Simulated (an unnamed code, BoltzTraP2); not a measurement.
# KLuTe2 (invented, CuAu-ordered zincblende type): band edges, effective masses and transport

Aim: where do the bands of KLuTe2 (invented, CuAu-ordered zincblende type) have their extrema, how heavy are electrons and holes, and what Seebeck coefficient follows?

Main program and level: unnamed code; DFT PBE, scalar-relativistic, plane waves, PAW.

### Step 1. The starting structure

Symmetry: P-4m2, No. 115, tetragonal system. Conventional cell: a = 5.433 Å, b = 5.433 Å, c = 7.684 Å, α = 90.00°, β = 90.00°, γ = 90.00°. K has 4 Te at 3.33 Å nearest. Lu has 4 Te at 3.33 Å nearest. Nearest to Te lie 2 K at 3.33 Å and 2 Lu at 3.33 Å. Farther neighbours and most contacts between anions are not listed.

### Step 2. A first look on a coarse mesh

A cheap first run: it tells metal from semiconductor and sets the mesh and the occupations of what follows.

input.yaml reads:

```yaml
crystal:
  lattice:
    - [5.43346, 0.0, 0.0]
    - [0.0, 5.43346, 0.0]
    - [0.0, 0.0, 7.68407]
  atoms:
    - { symbol: K, position: [0.0, 0.0, 0.0] }
    - { symbol: Lu, position: [0.5, 0.5, 0.5] }
    - { symbol: Te, position: [0.0, 0.5, 0.25] }
    - { symbol: Te, position: [0.5, 0.0, 0.75] }
kpoints:
  mp_grid: { grid: [4, 4, 4] }
hamiltonian:
  xc: pbe
scf:
  occupations: { method: gaussian, width: 0.1 }
output:
  forces: true
  stress: true
  eigenvalues: true
```

Started as:

```bash
$ dft run input.yaml --threads 2 --pin off --max-ram 5120MiB --backend cpu --events-out ev --progress --plain --runs-dir out
```

Numbers of over 12 decimals in the logs are rounded to 6 here.

The program printed:

```text
Engine: dft, x86_64-unknown-linux-gnu
Pseudopotentials: kind: paw
Pseudopotential: K, paw, valence charge 9, recommended cutoff 420 eV (normal), K.paw
Pseudopotential: Lu, paw, valence charge 25, recommended cutoff 420 eV (normal), Lu.paw
Pseudopotential: Te, paw, valence charge 16, recommended cutoff 420 eV (normal), Te.paw
Functional definition: PBE
  parameter kappa = 0.804
  parameter beta = 0.066725
  exchange = pbe_x(kappa = kappa, mu = beta*pi^2/3)
  correlation = pbe_c(beta = beta)
Crystal: 4 atoms, lattice volume = 226.853 Å³
Basis set: ecut = 420 eV, 4429 PW (Γ), exchange–correlation on 80×80×108 points (8 copies of the dense FFT grid, shifted against one another)
Bands: 40, of which v1, the nominal top of the filled ones, is band 33 counted from 1 (32 counted from 0)
Symmetry: 8 space group operations
Space group: P-4m2 (ITA 115), of the structure as read, at distance tolerance 6.1e-5 Å
k-points: 18 of 64 (time reversal used)
Non-local potential: K, projectors of the file, l = 0: 3, l = 1: 2, l = 2: 2
Non-local potential: Lu, projectors of the file, l = 0: 3, l = 1: 2, l = 2: 2, l = 3: 3
Non-local potential: Te, projectors of the file, l = 0: 2, l = 1: 2, l = 2: 2, l = 3: 2
PAW form: soft (Blöchl's): semilocal exchange-correlation on the pseudo side does not see the compensation charge
PAW one-centre angular grid: K, 110 points (default); XC on 64 Gauss nodes
PAW one-centre angular grid: Lu, 590 points (default); XC on 64 Gauss nodes
PAW one-centre angular grid: Te, 590 points (default); XC on 64 Gauss nodes
Initial density: superposition of atomic densities (neutral atoms: chi_scale 0, normalization atom), corrected by the library's trained network
Initial wavefunctions: pseudopotential atomic-orbital guess
Functional: x = pbe(κ = 0.804, μ = 0.219515), c = pbe(β = 0.066725)
SCF iter   1: F=—  HF=-30232.998820 eV  |F-HF|=—  |Δ(HF+E_count)|=         —  Δρ=1.60e-3  dr2=1.41e-2  ethr=1.77e-3  ⟨swp⟩=8.3  Hψ=3160  notcnv=0
preconditioner: auto → Resta (q_TF=auto, 2.221 Å⁻¹)  ε∞=3.8  [insulator: Δε(μ)=1.504 eV  Ē_g=8.849 eV  σ=0.100 eV  W_gap=1.00  n_scr=36 (ndim 8)  ℏωp=14.8 eV  f_vac=0.305  D(μ)=0.00/eV (n_scr^D=0)  ε∞_Penn≈3.8]
SCF iter   2: F=—  HF=-30232.995496 eV  |F-HF|=—  |Δ(HF+E_count)|=   3.32e-3  Δρ=8.19e-4  dr2=2.56e-3  ethr=2.14e-5  ⟨swp⟩=2.3  Hψ=1493  notcnv=0  defer=1
SCF iter   3: F=—  HF=-30232.996108 eV  |F-HF|=—  |Δ(HF+E_count)|=   6.13e-4  Δρ=5.70e-4  dr2=1.10e-3  ethr=3.87e-6  ⟨swp⟩=3.0  Hψ=1415  notcnv=0
automatic band count: iteration 3 solves 39 bands in place of 40: the levels show a gap, and the empty bands left out lie too high to hold charge; the band table lists the bands solved (type scf.n_extra_bands for more)
SCF iter   4: F=—  HF=-30232.996171 eV  |F-HF|=—  |Δ(HF+E_count)|=   6.25e-5  Δρ=2.96e-4  dr2=4.41e-4  ethr=1.66e-6  ⟨swp⟩=2.6  Hψ=1486  notcnv=0
SCF iter   5: F=—  HF=-30232.996749 eV  |F-HF|=—  |Δ(HF+E_count)|=   5.78e-4  Δρ=7.68e-5  dr2=3.92e-5  ethr=6.68e-7  ⟨swp⟩=2.0  Hψ=996  notcnv=0
SCF iter   6: F=—  HF=-30232.996855 eV  |F-HF|=—  |Δ(HF+E_count)|=   1.06e-4  Δρ=3.30e-5  dr2=3.36e-6  ethr=5.94e-8  ⟨swp⟩=2.0  Hψ=1242  notcnv=0
SCF iter   7: F=—  HF=-30232.996862 eV  |F-HF|=—  |Δ(HF+E_count)|=   6.98e-6  Δρ=8.85e-6  dr2=2.99e-7  ethr=5.10e-9  ⟨swp⟩=2.1  Hψ=1286  notcnv=0
SCF iter   8: F=-30232.996863 eV  HF=-30232.996863 eV  |F-HF|=7.18e-8  |Δ(HF+E_count)|=   7.71e-7  Δρ=3.49e-6  dr2=2.55e-8  ethr=1.52e-10  ⟨swp⟩=10.0  Hψ=4206  notcnv=0
SCF 1 converged in 8 iterations: F = -30232.996863 eV  dr2 = 2.55e-8
  greatest PAW one-centre occupation: 0.998 electrons in one spin orbital (limit 2), on the Te atom at site 2 (counted from 0), in its partial waves of l = 2
SCF converged after 8 iterations
Free energy (F): -30232.996863 eV
Harris-Foulkes:  -30232.996863 eV  (|F-HF|=7.18e-8)
Internal energy: -30232.996863 eV  (E = F + TS)
E sigma→0 (E₀):  -30232.996863 eV
Fermi energy:    3.116191 eV
--- Per-component energies (eV) ---
  E_band       = -1083.835730
  E_kinetic    = 1020.095814
  E_local      = -13735.926728  (includes V_loc(G=0)·N_el)
  E_nonlocal   = -30.116954
  E_hartree    = 6360.341073
  E_xc         = -596.287079
  E_vxc        = -623.736742  (∫ρ·V_xc dr)
  E_paw        = -17480.600488  (= ΣΔE_a)
  E_vpaw       = -434.831776  (= ΣTr[D̂ρ^β])
  E_aug_tail   = -0.000309  (compensation charges beyond the density's cutoff)
  E_ewald      = -5770.502193
  E_smearing   = -0.000000  (= −TS)
  E_closure    = -0.000000  (closes the sum)
  Σ components = -30232.996863   (vs F -30232.996863, Δ=0.00e0)
--- Forces (eV/Å), atoms counted from 1 ---
  atom   1  K     -0.00000000     0.00000000     0.00000000
  atom   2  Lu    -0.00000000     0.00000000     0.00000000
  atom   3  Te    -0.00000000     0.00000000     1.71677768
  atom   4  Te     0.00000000    -0.00000000    -1.71677768
  max |Σ_I F_I| component: 2.72e-16 eV/Å
--- Stress (GPa, compression-positive) ---
       -3.712531       0.000000      -0.000000
        0.000000      -3.712531      -0.000000
       -0.000000      -0.000000      -3.150579
  P = ⅓ Tr σ = -3.5252 GPa (-35.252 kbar)
--- Band table (eV; the first three rows and the last of 18) ---
  k-point 0: bands = [... 29 lower, 1.5574, 1.9125, 2.3113, 2.3113, 3.8383, 5.0023, 5.1136, 5.1260, ... 2 higher]
  k-point 1: bands = [... 29 lower, 1.5542, 1.7053, 2.3123, 2.3123, 4.0738, 5.1166, 5.1543, 5.3063, ... 2 higher]
  k-point 2: bands = [... 29 lower, 1.5509, 1.5509, 2.3133, 2.3133, 4.2548, 5.1196, 5.3896, 5.7097, ... 2 higher]
  k-point 17: bands = [... 29 lower, 1.7873, 1.9104, 1.9104, 1.9821, 4.6639, 4.6639, 4.9688, 5.2345, ... 2 higher]
```

The job ended after 3.2 s (2 threads of Intel Xeon 6975P-C (Granite Rapids), shared host; peak memory 0.56 GiB).

The column dr2 measures how far the density is from self-consistency, as an energy; F and HF (Harris–Foulkes) agree once it is small.

A gap read on the k-mesh alone can miss the band edges.

This step gave:

```
free energy                         : -30232.9969 eV
pressure                            : -3.525 GPa
energy per atom                     : -7558.2492 eV
volume per atom                     : 56.71 Å³
VBM k                               : -0.5, -0.5, 0
CBM k                               : 0, 0, 0
gap on the ground-state mesh        : 1.444 eV
direct gap on the ground-state mesh : 1.527 eV
```

Force by atom:

| atom | x (eV/Å) | y (eV/Å) | z (eV/Å) | size |
| --- | --- | --- | --- | --- |
| K1 | 0.00 | 0.00 | 0.00 | 0.00 |
| Lu2 | 0.00 | 0.00 | 0.00 | 0.00 |
| Te3 | 0.00 | 0.00 | 1.72 | 1.72 |
| Te4 | 0.00 | 0.00 | -1.72 | 1.72 |

The cell starts stretched (-3.5 GPa), and the mesh shows a gap of 1.44 eV.

### Step 3. Rough relaxation

The start is far from rest, so a rough relaxation on the coarse mesh comes first.

input.yaml: that of step 2 with these lines changed.

```diff
@@ -20 +20,6 @@
   eigenvalues: true
+relax:
+  adjacent_minimum: "off"
+  f_tol: 0.05
+  max_steps: 80
+  cell: { stress_tol: 0.5 }
```

The program printed:

```text
[...]
Crystal: 4 atoms, lattice volume = 226.853 Å³
Basis set: ecut = 420 eV, 4429 PW (Γ), exchange–correlation on 80×80×108 points (8 copies of the dense FFT grid, shifted against one another)
Bands: 40, of which v1, the nominal top of the filled ones, is band 33 counted from 1 (32 counted from 0)
Symmetry: 8 space group operations
[...]
k-points: 18 of 64 (time reversal used)
[...]
SCF iter   1: F=—  HF=-30232.998820 eV  |F-HF|=—  |Δ(HF+E_count)|=         —  Δρ=1.60e-3  dr2=1.41e-2  ethr=1.77e-3  ⟨swp⟩=8.3  Hψ=3160  notcnv=0
[...]
SCF iter   8: F=-30232.996863 eV  HF=-30232.996863 eV  |F-HF|=7.15e-8  |Δ(HF+E_count)|=   7.67e-7  Δρ=3.47e-6  dr2=2.54e-8  ethr=1.52e-10  ⟨swp⟩=13.4  Hψ=4626  notcnv=0
SCF 1 converged in 8 iterations: F = -30232.996863 eV  dr2 = 2.54e-8
[...]
relax step   1: F+E_penalty+E_count = -30232.99686260 eV  Δ(F+E_penalty+E_count) = +0.000e0 eV  max|allowed force component| = 1.717e0 eV/Å  Δτ_max = 0.0000 Å  P = -3.525 GPa  Ω = 226.853 Å³  (8 SCF iters, dr2 threshold 1.00e-7 eV, accepted)
Crystal: 4 atoms, lattice volume = 216.219 Å³
Basis set: ecut = 420 eV, 4193 PW (Γ), exchange–correlation on 80×80×108 points (8 copies of the dense FFT grid, shifted against one another)
[...]
iter 1 solved again at ethr=2.32e-4 eV; its pass at ethr=3.10e-3 eV (dr2=1.53e-1 eV) is discarded
[...]
SCF iter   8: F=-30233.762269 eV  HF=-30233.762268 eV  |F-HF|=6.71e-7  |Δ(HF+E_count)|=   7.10e-6  Δρ=8.00e-6  dr2=2.44e-7  ethr=6.06e-10  ⟨swp⟩=12.3  Hψ=5174  notcnv=0
SCF 2 converged in 8 iterations: F = -30233.762269 eV  dr2 = 2.44e-7
[...]
relax step   2: F+E_penalty+E_count = -30233.76226894 eV  Δ(F+E_penalty+E_count) = -7.654e-1 eV  max|allowed force component| = 1.134e0 eV/Å  Δτ_max = 0.1903 Å  P = -2.959 GPa  Ω = 216.219 Å³  energy of the carried Pulay correction = +8.725e-4 eV  (8 SCF iters, dr2 threshold 4.00e-7 eV, accepted)
Crystal: 4 atoms, lattice volume = 201.490 Å³
Basis set: ecut = 420 eV, 3937 PW (Γ), exchange–correlation on 80×80×108 points (8 copies of the dense FFT grid, shifted against one another)
[...]
SCF iter   8: F=-30234.300323 eV  HF=-30234.300322 eV  |F-HF|=4.37e-7  |Δ(HF+E_count)|=   3.80e-6  Δρ=7.77e-6  dr2=1.38e-7  ethr=6.06e-10  ⟨swp⟩=14.6  Hψ=4893  notcnv=0
SCF 3 converged in 8 iterations: F = -30234.300323 eV  dr2 = 1.38e-7
relax step   3: F+E_penalty+E_count = -30234.30032273 eV  Δ(F+E_penalty+E_count) = -5.381e-1 eV  max|allowed force component| = 3.361e-1 eV/Å  Δτ_max = 0.1949 Å  P = -1.378 GPa  Ω = 201.490 Å³  energy of the carried Pulay correction = +2.153e-3 eV  (8 SCF iters, dr2 threshold 4.00e-7 eV, accepted)
[...]
relax step   4: F+E_penalty+E_count = -30234.38997634 eV  Δ(F+E_penalty+E_count) = -8.965e-2 eV  max|allowed force component| = 3.879e-1 eV/Å  Δτ_max = 0.1017 Å  P = +0.714 GPa  Ω = 189.366 Å³  energy of the carried Pulay correction = +3.275e-3 eV  (9 SCF iters, dr2 threshold 4.00e-7 eV, accepted)
[...]
relax step   5: F+E_penalty+E_count = -30234.42725149 eV  Δ(F+E_penalty+E_count) = -3.728e-2 eV  max|allowed force component| = 1.020e-1 eV/Å  Δτ_max = 0.0534 Å  P = +0.073 GPa  Ω = 191.665 Å³  energy of the carried Pulay correction = +3.057e-3 eV  (7 SCF iters, dr2 threshold 4.00e-7 eV, accepted)
[...]
relax step   6: F+E_penalty+E_count = -30234.45847634 eV  Δ(F+E_penalty+E_count) = -3.122e-2 eV  max|allowed force component| = 8.420e-2 eV/Å  Δτ_max = 0.0496 Å  P = -0.149 GPa  Ω = 191.253 Å³  energy of the carried Pulay correction = +3.096e-3 eV  (7 SCF iters, dr2 threshold 4.00e-7 eV, accepted)
[...]
relax step   7: F+E_penalty+E_count = -30234.47546969 eV  Δ(F+E_penalty+E_count) = -1.699e-2 eV  max|allowed force component| = 1.373e-1 eV/Å  Δτ_max = 0.0228 Å  P = -0.134 GPa  Ω = 189.506 Å³  energy of the carried Pulay correction = +3.261e-3 eV  (7 SCF iters, dr2 threshold 4.00e-7 eV, accepted)
[...]
relax step   8: F+E_penalty+E_count = -30234.47928488 eV  Δ(F+E_penalty+E_count) = -3.815e-3 eV  max|allowed force component| = 1.202e-2 eV/Å  Δτ_max = 0.0173 Å  P = +0.081 GPa  Ω = 188.720 Å³  energy of the carried Pulay correction = +3.336e-3 eV  (6 SCF iters, dr2 threshold 4.00e-7 eV, accepted)
Basis set: ecut = 420 eV, 3635 PW (Γ), exchange–correlation on 64×64×120 points (8 copies of the dense FFT grid, shifted against one another)
[...]
SCF iter   6: F=-30234.477927 eV  HF=-30234.477927 eV  |F-HF|=4.86e-9  |Δ(HF+E_count)|=   2.26e-8  Δρ=4.53e-7  dr2=8.85e-10  ethr=6.06e-12  ⟨swp⟩=8.1  Hψ=4037  notcnv=0
SCF 9 converged in 6 iterations: F = -30234.477927 eV  dr2 = 8.85e-10
relax step   9: F+E_penalty+E_count = -30234.47792720 eV  Δ(F+E_penalty+E_count) = +1.358e-3 eV  max|allowed force component| = 1.178e-2 eV/Å  Δτ_max = 0.0000 Å  P = +0.075 GPa  Ω = 188.720 Å³  stress off target by 9.95e-2 GPa  SCF on the basis re-selected at this cell (its energy is not comparable with the rows above)  (6 SCF iters)
basis re-selected at this cell: Δ(F+E_penalty+E_count) = +1.358e-3 eV, ΔP = -0.006 GPa vs the last step (what re-selecting the basis moved, of the pressure what is left beyond the Pulay correction that the steps carried, after the strain that the cell walked since its last selection, with what the two solves' SCF thresholds leave and, on support functions, any second-order correction that the steps lacked; it is no measure of the basis error at this ecutwfc). The dense FFT grid was sized anew with the basis: this SCF ran on 32×32×60 points, the steps before it on 40×40×54, so part of this shift can come from that change (see relax.cell in the input reference). [rest of the remark cut]
SCF converged after 6 iterations
Free energy (F): -30234.477927 eV
[...]
Internal energy: -30234.477927 eV  (E = F + TS)
E sigma→0 (E₀):  -30234.477927 eV
Fermi energy:    5.060916 eV
[...]
--- Forces (eV/Å), atoms counted from 1 ---
  atom   1  K      0.00000000     0.00000000    -0.00000000
  atom   2  Lu    -0.00000000     0.00000000     0.00000000
  atom   3  Te    -0.00000000     0.00000000     0.01177704
  atom   4  Te    -0.00000000     0.00000000    -0.01177704
  max |Σ_I F_I| component: 2.88e-16 eV/Å
--- Stress (GPa, compression-positive) ---
        0.062283       0.000000      -0.000000
        0.000000       0.062283      -0.000000
       -0.000000      -0.000000       0.099550
  P = ⅓ Tr σ = 0.0747 GPa (0.747 kbar)
--- Band table (eV; the first three rows and the last of 18) ---
  k-point 0: bands = [... 29 lower, 2.8375, 2.8915, 3.8998, 3.8998, 6.2146, 6.8196, 7.0130, 7.4005, ... 3 higher]
  k-point 1: bands = [... 29 lower, 2.8390, 2.8390, 3.8952, 3.8952, 6.2974, 6.9236, 7.2881, 7.4016, ... 3 higher]
  k-point 2: bands = [... 29 lower, 2.8405, 2.8405, 3.8907, 3.8907, 6.3611, 7.0219, 7.4027, 7.8950, ... 3 higher]
  k-point 17: bands = [... 29 lower, 2.5904, 3.2285, 3.2285, 3.3606, 6.3054, 6.3054, 7.2183, 7.4160, ... 3 higher]
--- Relaxed structure (8 steps of the walk, 8 accepted, 1 SCFs on fresh bases) ---
  F+E_penalty+E_count = -30234.47792720 eV   max|allowed force component| = 1.178e-2 eV/Å   (the final SCF, on the basis selected at the relaxed cell)
  cell:  # Å, volume = 188.7195 Å³
    - [4.772466, 0, -6.68472144339937e-17]
    - [0, 4.772466, 0]
    - [-9.453620253315896e-17, 0, 8.285737]
  atoms:
    - { symbol: K, position: [0, 0, -2.25755813777959e-19] }
    - { symbol: Lu, position: [0.5, 0.5, 0.5] }
    - { symbol: Te, position: [-1.9328317299950804e-18, 0.5, 0.299241] }
    - { symbol: Te, position: [0.5, 0, 0.700759] }
```

Elapsed: 37 s, on 2 threads; peak memory 0.61 GiB; 72 s of CPU time.

The steps of the relaxation:

| step | energy less that of the first step (eV) | largest force component (eV/Å) | pressure (GPa) | volume (Å³) |
| --- | --- | --- | --- | --- |
| 1 | 0.0000 | 1.7168 | -3.53 | 226.85 |
| 2 | -0.7654 | 1.1336 | -2.96 | 216.22 |
| 3 | -1.3035 | 0.3361 | -1.38 | 201.49 |
| 4 | -1.3931 | 0.3879 | 0.71 | 189.37 |
| 5 | -1.4304 | 0.1020 | 0.07 | 191.67 |
| 6 | -1.4616 | 0.0842 | -0.15 | 191.25 |
| 7 | -1.4786 | 0.1373 | -0.13 | 189.51 |
| 8 | -1.4824 | 0.0120 | 0.08 | 188.72 |
| 9* | -1.4811 | 0.0118 | 0.07 | 188.72 |

Relaxation steps marked * repeat the geometry before them on a plane-wave basis chosen anew for their cell, so energy and pressure can jump there.

Forces are held to the 8 operations that the run works with; a distortion that breaks them can't arise in this run.

| cell as run | before | after | change |
| --- | --- | --- | --- |
| a (Å) | 5.433 | 4.772 | -12.2 % |
| b (Å) | 5.433 | 4.772 | -12.2 % |
| c (Å) | 7.684 | 8.286 | +7.8 % |
| volume (Å³/atom) | 56.71 | 47.18 | -16.8 % |

The atoms that moved most (Å, as changes of fractional coordinates times the final cell):

| atom | dx | dy | dz | length |
| --- | --- | --- | --- | --- |
| Te3 | 0.000 | 0.000 | 0.408 | 0.408 |
| Te4 | 0.000 | 0.000 | -0.408 | 0.408 |

The relaxed structure:

```xyz
4
Lattice="4.7725 0.0000 0.0000 0.0000 4.7725 0.0000 0.0000 0.0000 8.2857" Properties=species:S:1:pos:R:3 pbc="T T T"
K     0.0000    0.0000    0.0000
Lu    2.3862    2.3862    4.1429
Te    0.0000    2.3862    2.4794
Te    2.3862    0.0000    5.8063
```

Numbers from this step:

```
free energy                         : -30234.4779 eV
pressure                            : 0.07471 GPa
energy per atom                     : -7558.6195 eV
volume per atom                     : 47.18 Å³
VBM k                               : 0, 0, 0
gap on the ground-state mesh        : 2.315 eV
direct gap on the ground-state mesh : 2.315 eV
```

The relaxation ends with a largest force component of 0.012 eV/Å and a pressure of 0.07 GPa.

### Step 4. Relaxing the structure

Gaps and masses hang on the geometry, which is therefore relaxed at this level first.

input.yaml reads:

```yaml
crystal:
  lattice:
    - [4.7724659665, 0.0, 0.0]
    - [0.0, 4.7724659665, 0.0]
    - [0.0, 0.0, 8.2857365018]
  atoms:
    - { symbol: K, position: [0.0, 0.0, 0.0] }
    - { symbol: Lu, position: [0.5, 0.5, 0.5] }
    - { symbol: Te, position: [0.0, 0.5, 0.2992412387] }
    - { symbol: Te, position: [0.5, 0.0, 0.7007587613] }
kpoints:
  mp_grid: { grid: [6, 6, 4] }
hamiltonian:
  xc: pbe
scf:
  occupations: { method: gaussian, width: 0.02 }
output:
  forces: true
  stress: true
  eigenvalues: true
relax:
  adjacent_minimum: "off"
  f_tol: 0.005
  max_steps: 80
  cell: { stress_tol: 0.05 }
```

The program printed:

```text
[...]
Crystal: 4 atoms, lattice volume = 188.720 Å³
Basis set: ecut = 420 eV, 3635 PW (Γ), exchange–correlation on 64×64×120 points (8 copies of the dense FFT grid, shifted against one another)
Bands: 40, of which v1, the nominal top of the filled ones, is band 33 counted from 1 (32 counted from 0)
Symmetry: 8 space group operations
[...]
--- Relaxed structure (4 steps of the walk, 4 accepted, 1 SCFs on fresh bases) ---
[...]
cell:  # Å, volume = 189.5273 Å³
    - [4.774567, 0.0, 0]
    - [0.0, 4.774567, 0.0]
    - [0, 0.0, 8.313878]
  atoms:
    - { symbol: K, position: [0, 0.0, 0.0] }
    - { symbol: Lu, position: [0.500000, 0.500000, 0.5] }
    - { symbol: Te, position: [0, 0.500000, 0.299820] }
    - { symbol: Te, position: [0.500000, 0.0, 0.700180] }
[key lines of the parts left out:]
SCF converged after 7 iterations
Free energy (F): -30234.481655 eV
Fermi energy:    5.022922 eV
P = ⅓ Tr σ = -0.0071 GPa (-0.071 kbar)
```

Run time: 32 s. Hardware: 2 threads; peak memory 0.57 GiB.

Relaxation path:

| step | energy less that of the first step (eV) | largest force component (eV/Å) | pressure (GPa) | volume (Å³) |
| --- | --- | --- | --- | --- |
| 1 | 0.0000 | 0.0109 | 0.07 | 188.72 |
| 2 | -0.0002 | 0.0085 | 0.02 | 189.17 |
| 3 | -0.0002 | 0.0062 | 0.01 | 189.49 |
| 4 | -0.0002 | 0.0011 | -0.01 | 189.53 |
| 5* | -0.0003 | 0.0010 | -0.01 | 189.53 |

Relaxation steps marked * repeat the geometry before them on a plane-wave basis chosen anew for their cell, so energy and pressure can jump there.

Forces are held to the 8 operations that the run works with; a distortion that breaks them can't arise in this run.

| conventional cell, symmetrised | before | after | change |
| --- | --- | --- | --- |
| a (Å) | 4.772 | 4.775 | +0.0 % |
| b (Å) | 4.772 | 4.775 | +0.0 % |
| c (Å) | 8.286 | 8.314 | +0.3 % |
| volume (Å³/atom) | 47.18 | 47.38 | +0.4 % |

The relaxed structure:

```xyz
4
Lattice="4.7746 0.0000 0.0000 0.0000 4.7746 0.0000 0.0000 0.0000 8.3139" Properties=species:S:1:pos:R:3 pbc="T T T"
K     0.0000    0.0000    0.0000
Lu    2.3873    2.3873    4.1569
Te    0.0000    2.3873    2.4927
Te    2.3873    0.0000    5.8212
```

Numbers from this step:

- free energy: -30234.4817 eV
- pressure: -0.007134 GPa
- energy per atom: -7558.6204 eV
- volume per atom: 47.38 Å³
- gap on the ground-state mesh: 2.304 eV
- direct gap on the ground-state mesh: 2.304 eV

(Continued in part 2 of 3.)

[Launcher and loader lines and one remark on files are left out of these logs.]

[Logs are printed without paths, hosts, clocks, repeated set-up lines and the standing remarks that a program may print on its own settings, such as how far it seeks lower states.]

[Hosts, paths, dates, database ids (printed as entryN), source tags and the programs' standing remarks are cut or masked in the printed files.]
